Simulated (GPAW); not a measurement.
Consider ZrO2 (fluorite (ZrO2)1-x(TiO2)x, x = 0, Fm-3m).

```xyz
24
Lattice="10.1800 0.0000 0.0000 0.0000 5.0900 0.0000 0.0000 0.0000 5.0900" Properties=species:S:1:pos:R:3 pbc="T T T"
Zr    0.0000    0.0000    0.0000
O     1.2725    1.2725    1.2725
O     3.8175    3.8175    3.8175
Zr    0.0000    2.5450    2.5450
O     1.2725    3.8175    3.8175
O     3.8175    1.2725    1.2725
Zr    2.5450    0.0000    2.5450
O     3.8175    1.2725    3.8175
O     1.2725    3.8175    1.2725
Zr    2.5450    2.5450    0.0000
O     3.8175    3.8175    1.2725
O     1.2725    1.2725    3.8175
Zr    5.0900    0.0000    0.0000
O     6.3625    1.2725    1.2725
O     8.9075    3.8175    3.8175
Zr    5.0900    2.5450    2.5450
O     6.3625    3.8175    3.8175
O     8.9075    1.2725    1.2725
Zr    7.6350    0.0000    2.5450
O     8.9075    1.2725    3.8175
O     6.3625    3.8175    1.2725
Zr    7.6350    2.5450    0.0000
O     8.9075    3.8175    1.2725
O     6.3625    1.2725    3.8175
```

Absorber: atom 2, with 4 Zr at 2.20 Å (tetrahedral). Method: GPAW, PBE, excited-electron core hole (neutral cell), 24-atom cell with 5.1 Å between holes, 3×5×5 k points, dipole transitions, Gaussian full width 0.9 eV up to 4 eV, rising linearly to 3.5 eV at 25 eV.

Q: Where do the maxima of the O K edge fall?

Main maxima up to 24 eV above the zero (height): 0.5 eV (1.76), 3.8 eV (3.23), 11.1 eV (1.46) and 22.0 eV (1.18). A K edge sees empty p states; the first features are O p mixed into the empty d states of the Zr neighbours, and the broad ones above probably into the cations' higher empty bands. The total-energy difference is 539.83 eV. One term is added: -8.91 eV, since the hole is spin-paired here and a spin-polarised one costs that much less in the free atom (computed apart). The photon energy is then 530.92 eV. The functional leaves an error of a few eV in such absolute values.

The O K spectrum (energy from the bottom of the conduction band, which holds the excited electron; intensity scaled to a mean of 1 over the first 20 eV):

```csv
E (eV),intensity
-2.0,0.00
-1.0,0.00
0.0,0.78
1.0,1.06
2.0,0.14
3.0,1.93
4.0,3.00
5.0,0.94
6.0,0.70
7.0,0.60
8.0,0.40
9.0,0.32
10.0,0.98
11.0,1.46
12.0,1.37
13.0,1.28
14.0,1.04
15.0,0.90
16.0,0.89
17.0,0.76
18.0,0.60
19.0,0.61
20.0,0.80
21.0,1.05
22.0,1.18
23.0,1.06
24.0,0.80
25.0,0.58
26.0,0.49
27.0,0.48
28.0,0.49
29.0,0.53
```

The holes are only 5.1 Å apart, so the shape is probably not converged with cell size; no larger cell was run here. The mesh is coarse (0.25 Å⁻¹ between points), so small maxima may be mesh ripples. Lifetime broadening is put in by hand, and intensities beyond about 20 eV depend on it and on the partial waves.

What the underlying runs cost (GPAW, PBE, ZrO2, 24 atoms, cutoff 500 eV), all on 4 MPI ranks of AMD EPYC 9B14 (Zen 4), shared host:

| run | k-mesh | spectrum's k-mesh | empty bands | core hole | wall time |
| --- | --- | --- | --- | --- | --- |
| SCF | 3×5×5 | – | – | – | 2.4 min |
| core-level spectrum | 2×4×4 | 3×5×5 | 176 | XCH | 4.3 min |

[Banner, clock and machine lines of the logs are left out without a mark of their own.]

[Logs are printed without paths, hosts, clocks, repeated set-up lines and the standing remarks that a program may print on its own settings, such as how far it seeks lower states.]

[Hosts, paths, dates, database ids (printed as entryN), source tags and the programs' standing remarks are cut or masked in the printed files.]

[Lists of maxima count a maximum above −3 eV only where it reaches 4 % of the highest in the window and stands out from its surroundings by 2 % of it (1.5 % where it reaches 55 %); shoulders and weaker maxima are passed over, and of the rest the first, up to two pre-edge ones and the few strongest are named.]
